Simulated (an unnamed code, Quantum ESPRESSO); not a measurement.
# 1T-GeI2, 1 layer in a field-effect set-up, part 2 of 8

Wanted: induced charge and band edges of 1T-GeI2, 1 layer beside a charged plate.

Quantum ESPRESSO 7.5; plane-wave DFT, PBEsol, GBRV ultrasoft pseudopotentials; geometry by the unnamed code with PAW datasets.

So far: The starting structure; Relaxation with the unnamed code.

**3. Ground state: neutral sheet, no gate**

The neutral sheet is the reference for densities and bands.

Level of this step: plane-wave DFT, PBEsol, GBRV ultrasoft pseudopotentials (Quantum ESPRESSO 7.5).

The input, g0.in:

```
&control
  prefix = 'g0'
  outdir = './out'
  pseudo_dir = './pseudo'
  calculation = 'scf'
  tprnfor = .true.
  tefield = .true.
  dipfield = .true.
/
&system
  ibrav = 0
  nat = 3
  ntyp = 2
  ecutwfc = 40
  ecutrho = 200
  occupations = 'smearing'
  smearing = 'fd'
  degauss = 0.004
  edir = 3
  emaxpos = 0.231812
  eopreg = 0.01
  eamp = 0.0
  nbnd = 20
/
&electrons
  conv_thr = 1e-07
  mixing_beta = 0.4
  electron_maxstep = 120
  mixing_mode = 'local-TF'
/
ATOMIC_SPECIES
  I   126.9045  i_pbesol_v1.uspp.F.UPF
  Ge  72.6300  ge_pbesol_v1.4.uspp.F.UPF
CELL_PARAMETERS angstrom
  4.30364384792087 -0.00000000000000 -0.00000000000000
  -2.15182192396044 3.72706490114009 -0.00000000000000
  -0.00000000000000 -0.00000000000000 23.78885438200000
ATOMIC_POSITIONS crystal
  I   0.666666666667 0.333333333333 0.426756704530
  Ge  0.000000000000 0.000000000000 0.500000223693
  I   0.333333333333 0.666666666667 0.573243071777
K_POINTS automatic
  12 12 1 0 0 0
```

Run with:

```bash
OMP_NUM_THREADS=1 mpirun -n 4 pw.x -nk 4 -in g0.in > g0.out
```

The log of the run:

```text
Program PWSCF v.7.5 starts
[citation notice left out]

     Parallel version (MPI & OpenMP), running on       4 processor cores
     Number of MPI processes:                 4
     Threads/MPI process:                     1

     MPI processes distributed on     1 nodes
[...]
Current dimensions of program PWSCF are:
     Max number of different atomic species (ntypx) = 10
     Max number of k-points (npk) =  40000
     Max angular momentum in pseudopotentials (lmaxx) =  4
     Presently no symmetry can be used with electric field

     K-points division:     npool     =       4
     Subspace diagonalization in iterative solution of the eigenvalue problem:
     a serial algorithm will be used

     G-vector sticks info
     --------------------
     sticks:   dense  smooth     PW     G-vecs:    dense   smooth      PW
     Sum         913     745    235               123071    88129   15515

     Using Slab Decomposition

     bravais-lattice index     =            0
     lattice parameter (alat)  =       8.1327  a.u.
     unit-cell volume          =    2574.9773 (a.u.)^3
     number of atoms/cell      =            3
     number of atomic types    =            2
     number of electrons       =        28.00
     number of Kohn-Sham states=           20
     kinetic-energy cutoff     =      40.0000  Ry
     charge density cutoff     =     200.0000  Ry
     scf convergence threshold =      1.0E-07
     mixing beta               =       0.4000
     number of iterations used =            8  local-TF  mixing
     Exchange-correlation= SLA  PW   PSX  PSC
                           (   1   4  10   8   0   0   0)

     celldm(1)=   8.132708  celldm(2)=   0.000000  celldm(3)=   0.000000
     celldm(4)=   0.000000  celldm(5)=   0.000000  celldm(6)=   0.000000

     crystal axes: (cart. coord. in units of alat)
               a(1) = (   1.000000  -0.000000  -0.000000 )
               a(2) = (  -0.500000   0.866025  -0.000000 )
               a(3) = (  -0.000000  -0.000000   5.527608 )

     reciprocal axes: (cart. coord. in units 2 pi/alat)
               b(1) = (  1.000000  0.577350  0.000000 )
               b(2) = (  0.000000  1.154701  0.000000 )
               b(3) = (  0.000000  0.000000  0.180910 )

     PseudoPot. # 1 for I  read from file:
     ./pseudo/i_pbesol_v1.uspp.F.UPF
     Pseudo is Ultrasoft + core correction, Zval =  7.0
     Generated by new atomic code, or converted to UPF format
     Using radial grid of  893 points,  6 beta functions with:
                l(1) =   0
                l(2) =   0
                l(3) =   1
                l(4) =   1
                l(5) =   2
                l(6) =   2
     Q(r) pseudized with  8 coefficients,  rinner =    1.500   1.500   1.500
                                                       1.500   1.500

     PseudoPot. # 2 for Ge read from file:
     ./pseudo/ge_pbesol_v1.4.uspp.F.UPF
     Pseudo is Ultrasoft + core correction, Zval = 14.0
     Generated by new atomic code, or converted to UPF format
     Using radial grid of  873 points,  6 beta functions with:
                l(1) =   0
                l(2) =   0
                l(3) =   1
                l(4) =   1
                l(5) =   2
                l(6) =   2
     Q(r) pseudized with  8 coefficients,  rinner =    1.400   1.400   1.400
                                                       1.400   1.400

     atomic species   valence    mass     pseudopotential
     I                 7.00   126.90450     I ( 1.00)
     Ge               14.00    72.63000     Ge( 1.00)

     No symmetry found

   Cartesian axes

     site n.     atom                  positions (alat units)
         1        I      tau(   1) = (   0.5000000   0.2886751   2.3589436  )
         2        Ge     tau(   2) = (   0.0000000   0.0000000   2.7638050  )
         3        I      tau(   3) = (  -0.0000000   0.5773503   3.1686628  )

     number of k points=    74  Fermi-Dirac smearing, width (Ry)=  0.0040
                       cart. coord. in units 2pi/alat
        k(    1) = (   0.0000000   0.0000000   0.0000000), wk =   0.0138889
        k(    2) = (   0.0000000   0.0962250   0.0000000), wk =   0.0277778
        k(    3) = (   0.0000000   0.1924501   0.0000000), wk =   0.0277778
        k(    4) = (   0.0000000   0.2886751   0.0000000), wk =   0.0277778
        k(    5) = (   0.0000000   0.3849002   0.0000000), wk =   0.0277778
        k(    6) = (   0.0000000   0.4811252   0.0000000), wk =   0.0277778
        k(    7) = (   0.0000000  -0.5773503   0.0000000), wk =   0.0138889
        k(    8) = (   0.0833333   0.0481125   0.0000000), wk =   0.0277778
        k(    9) = (   0.0833333   0.1443376   0.0000000), wk =   0.0277778
        k(   10) = (   0.0833333   0.2405626   0.0000000), wk =   0.0277778
[...]
k(   74) = (  -0.5000000  -0.8660254   0.0000000), wk =   0.0138889

     Dense  grid:   123071 G-vectors     FFT dimensions: (  40,  40, 216)

     Smooth grid:    88129 G-vectors     FFT dimensions: (  36,  36, 192)

     Check: negative core charge=   -0.000002

     Initial potential from superposition of free atoms

     starting charge      27.9990, renormalised to      28.0000

     negative rho (up, down):  3.152E-04 0.000E+00

     Adding external electric field

     Computed dipole along edir(3) :
        Dipole               -0.0006 Ry au,         -0.0015 Debye
        Dipole field         -0.0000 Ry au,

        Potential amp.        0.0002 Ry
        Total length         44.5049 bohr

     Starting wfcs are   17 randomized atomic wfcs +    3 random wfcs

     Self-consistent Calculation

     iteration #  1     ecut=    40.00 Ry     beta= 0.40
     Davidson diagonalization with overlap
     ethr =  1.00E-02,  avg # of iterations =  7.4

     Threshold (ethr) on eigenvalues was too large:
     Diagonalizing with lowered threshold

     Davidson diagonalization with overlap
     ethr =  8.84E-05,  avg # of iterations =  8.3

     negative rho (up, down):  9.982E-05 0.000E+00

     Adding external electric field

     Computed dipole along edir(3) :
        Dipole               -0.0062 Ry au,         -0.0159 Debye
        Dipole field         -0.0000 Ry au,

        Potential amp.        0.0027 Ry
        Total length         44.5049 bohr

     total energy              =    -343.51713212 Ry
     estimated scf accuracy    <       0.02323170 Ry

     iteration #  2     ecut=    40.00 Ry     beta= 0.40
[...]
negative rho (up, down):  1.300E-04 0.000E+00

[...]
Dipole               -0.0190 Ry au,         -0.0483 Debye
[...]
total energy              =    -343.51347270 Ry
     estimated scf accuracy    <       0.01110140 Ry

     iteration #  3     ecut=    40.00 Ry     beta= 0.40
[...]
negative rho (up, down):  2.105E-05 0.000E+00

[...]
Dipole               -0.0181 Ry au,         -0.0459 Debye
[...]
total energy              =    -343.51496694 Ry
     estimated scf accuracy    <       0.00032900 Ry

     iteration #  4     ecut=    40.00 Ry     beta= 0.40
[...]
negative rho (up, down):  9.267E-06 0.000E+00

[...]
Dipole               -0.0155 Ry au,         -0.0395 Debye
[...]
total energy              =    -343.51501015 Ry
     estimated scf accuracy    <       0.00004092 Ry

     iteration #  5     ecut=    40.00 Ry     beta= 0.40
[...]
negative rho (up, down):  1.456E-05 0.000E+00

[...]
Dipole               -0.0113 Ry au,         -0.0287 Debye
[...]
total energy              =    -343.51502063 Ry
     estimated scf accuracy    <       0.00000749 Ry

     iteration #  6     ecut=    40.00 Ry     beta= 0.40
[...]
negative rho (up, down):  1.534E-05 0.000E+00

[...]
Dipole               -0.0087 Ry au,         -0.0221 Debye
[...]
total energy              =    -343.51502061 Ry
     estimated scf accuracy    <       0.00000290 Ry

     iteration #  7     ecut=    40.00 Ry     beta= 0.40
[...]
negative rho (up, down):  3.409E-05 0.000E+00

[...]
Dipole               -0.0046 Ry au,         -0.0116 Debye
[...]
total energy              =    -343.51502023 Ry
     estimated scf accuracy    <       0.00000242 Ry

     iteration #  8     ecut=    40.00 Ry     beta= 0.40
[...]
negative rho (up, down):  7.680E-05 0.000E+00

[...]
Dipole               -0.0018 Ry au,         -0.0045 Debye
[...]
total energy              =    -343.51501997 Ry
     estimated scf accuracy    <       0.00000118 Ry

     iteration #  9     ecut=    40.00 Ry     beta= 0.40
[...]
negative rho (up, down):  1.236E-04 0.000E+00

[...]
Dipole               -0.0007 Ry au,         -0.0017 Debye
[...]
total energy              =    -343.51501961 Ry
     estimated scf accuracy    <       0.00000078 Ry

     iteration # 10     ecut=    40.00 Ry     beta= 0.40
[...]
negative rho (up, down):  1.247E-04 0.000E+00

[...]
Dipole               -0.0006 Ry au,         -0.0015 Debye
[...]
total energy              =    -343.51501965 Ry
     estimated scf accuracy    <       0.00000015 Ry

     iteration # 11     ecut=    40.00 Ry     beta= 0.40
[...]
negative rho (up, down):  1.255E-04 0.000E+00

[...]
Dipole               -0.0010 Ry au,         -0.0024 Debye
[...]
End of self-consistent calculation

          k = 0.0000 0.0000 0.0000 ( 11029 PWs)   bands (ev):

   -27.3843 -27.3843 -27.3819 -27.3805 -27.3805 -15.7418 -15.0571  -9.7714
    -4.6484  -4.2862  -4.2862  -4.0501  -4.0501  -3.8274  -1.2374  -0.5416
    -0.5416   2.0095   2.2182   2.5001

          k = 0.0000 0.0962 0.0000 ( 10981 PWs)   bands (ev):

   -27.3844 -27.3842 -27.3818 -27.3805 -27.3804 -15.7033 -15.0375  -9.8017
    -4.7934  -4.6373  -4.4523  -4.2879  -3.9894  -3.4778  -0.9808  -0.5343
    -0.4535   2.1126   2.2662   2.6037

          k = 0.0000 0.1925 0.0000 ( 10952 PWs)   bands (ev):

   -27.3848 -27.3841 -27.3816 -27.3805 -27.3802 -15.5927 -14.9840  -9.9003
    -5.4627  -4.8264  -4.7396  -4.5444  -3.9751  -3.2936  -0.7727  -0.2355
    -0.1053   2.3544   2.4112   2.8748

          k = 0.0000 0.2887 0.0000 ( 10990 PWs)   bands (ev):

   -27.3854 -27.3840 -27.3814 -27.3805 -27.3798 -15.4254 -14.9128 -10.0749
    -6.0519  -5.2369  -5.0243  -4.4937  -4.0330  -3.4765  -0.5787   0.0089
     0.3590   2.4654   2.7439   2.9488

          k = 0.0000 0.3849 0.0000 ( 11008 PWs)   bands (ev):

   -27.3859 -27.3839 -27.3814 -27.3803 -27.3794 -15.2300 -14.8501 -10.2986
    -6.5070  -5.4737  -5.2549  -4.4440  -4.1160  -3.8099  -0.4122   0.1934
     0.5341   2.2644   3.1512   3.3803

          k = 0.0000 0.4811 0.0000 ( 11018 PWs)   bands (ev):

   -27.3863 -27.3839 -27.3814 -27.3801 -27.3791 -15.0496 -14.8259 -10.4944
    -6.7983  -5.5395  -5.4029  -4.4526  -4.1822  -4.0657  -0.3652   0.2935
     0.5877   2.0468   3.7421   3.9833

[...]
the Fermi energy is    -2.1750 ev

!    total energy              =    -343.51501966 Ry
     estimated scf accuracy    <       0.00000002 Ry
     smearing contrib. (-TS)   =      -0.00000000 Ry
     internal energy E=F+TS    =    -343.51501966 Ry

     The total energy is F=E-TS. E is the sum of the following terms:
     one-electron contribution =    -988.11284038 Ry
     hartree contribution      =     504.35177115 Ry
     xc contribution           =    -153.17888608 Ry
     ewald contribution        =     293.42493564 Ry
     electric field correction =       0.00000000 Ry

     convergence has been achieved in  11 iterations

     negative rho (up, down):  1.255E-04 0.000E+00

     Forces acting on atoms (cartesian axes, Ry/au):

     atom    1 type  1   force =     0.00000015    0.00000011    0.00981795
     atom    2 type  2   force =    -0.00000016   -0.00000039    0.00006449
     atom    3 type  1   force =     0.00000001    0.00000029   -0.00988244

     Total force =     0.013931     Total SCF correction =     0.000210

[...]
=------------------------------------------------------------------------------=
   JOB DONE.
=------------------------------------------------------------------------------=
```

Read from the output:

```
free energy                          : -4673.7599 eV
Fermi energy                         : -2.175 eV
dipole along the normal              : -5.00e-4 e·Å
valence top, on the run's zero       : -3.293 eV
conduction bottom, on the run's zero : -1.237 eV
gap by band count                    : 2.055 eV
```

The run needed 11 iterations to bring the estimated error under 1e-07 Ry.

**4. Density by pp.x**

The density shows how far the electrons spill into the vacuum.

The input, g0.rho.in:

```
&inputpp
  prefix = 'g0'
  outdir = './out'
  filplot = 'g0.rho.dat'
  plot_num = 0
/
```

Run with:

```bash
OMP_NUM_THREADS=1 mpirun -n 4 pp.x -in g0.rho.in > g0.rho.out
```

The log of the run:

```text
[banner, memory and clock lines left out]
Program POST-PROC v.7.5 starts

          URL

     ./out/g0.save/

     IMPORTANT: XC functional enforced from input :
     Exchange-correlation= PBESOL
                           (   1   4  10   8   0   0   0)
     Any further DFT definition will be discarded
     Please, verify this is what you really want

     Check: negative core charge=   -0.000002

     negative rho (up, down):  1.255E-04 0.000E+00

     Adding external electric field

     Computed dipole along edir(3) :
        Dipole               -0.0010 Ry au,         -0.0024 Debye
        Dipole field         -0.0000 Ry au,

        Potential amp.        0.0004 Ry
        Total length         44.5049 bohr

     Calling punch_plot, plot_num =   0
     Writing data to file  g0.rho.dat
     Message from routine chdens:
     namelist plot not found or invalid, exiting
```

Numbers from this step:

| Item | Value |
| --- | --- |
| electrons by integration | 28.00 e |

Mean over planes. Table of valence density, planar mean by z:

| z (Å) | valence density, planar mean (e/Å³) |
| --- | --- |
| 6.5 | 4.6e-5 |
| 7.0 | 2.0e-4 |
| 7.5 | 9.0e-4 |
| 8.0 | 0.00409 |
| 8.5 | 0.0183 |
| 9.0 | 0.0734 |
| 9.5 | 0.178 |
| 10.0 | 0.221 |
| 10.5 | 0.219 |
| 11.0 | 0.220 |
| 11.5 | 0.408 |
| 12.0 | 1.09 |
| 12.5 | 0.238 |
| 13.0 | 0.229 |
| 13.5 | 0.232 |
| 14.0 | 0.195 |
| 14.5 | 0.137 |
| 15.0 | 0.0419 |
| 15.5 | 0.00977 |
| 16.0 | 0.00216 |
| 16.5 | 4.8e-4 |
| 17.0 | 1.1e-4 |

Valence density in the ca plane at fractional y = 0.000, with atoms of Ge within 0.2 Å of it. It is the smooth field of the valence electrons, not physical close to the nuclei.

Values in e/Å³, 6 rows by 16 columns, each cell a mean:
```
 0  0  0  0  0  0  0  0  3  5  0  0  0  0  0  0
 0  0  0  0  0  0  0  0  0  0  0  0  0  0  0  0
 0  0  0  0  0  0  0  0  0  0  0  0  0  0  0  0
 0  0  0  0  0  0  0  0  0  0  0  0  0  0  0  0
 0  0  0  0  0  0  0  0  0  0  0  0  0  0  0  0
 0  0  0  0  0  0  0  0  6 10  0  0  0  0  0  0
```
Columns run along c (16.0 Å, from fractional 0.13 to 0.80 of the cell), rows up along a (4.3 Å). Atoms in or near the plane, at fractional coordinates: Ge at (0.50, 0.00).

**5. Potential by pp.x**

The neutral sheet's potential is written as the reference.

The input, g0.pot.in:

```
&inputpp
  prefix = 'g0'
  outdir = './out'
  filplot = 'g0.pot.dat'
  plot_num = 11
/
```

Run with:

```bash
OMP_NUM_THREADS=1 mpirun -n 4 pp.x -in g0.pot.in > g0.pot.out
```

[end of part 2 of 8]

[Logs are printed without paths, hosts, clocks, repeated set-up lines and the standing remarks that a program may print on its own settings, such as how far it seeks lower states.]

[Hosts, paths, dates, database ids (printed as entryN), source tags and the programs' standing remarks are cut or masked in the printed files.]

[Maps of the electrostatic potential energy from the unnamed code leave out the sawtooth potential of an applied field or a dipole correction, so their vacuum need not be flat; planar profiles and work functions include it.]
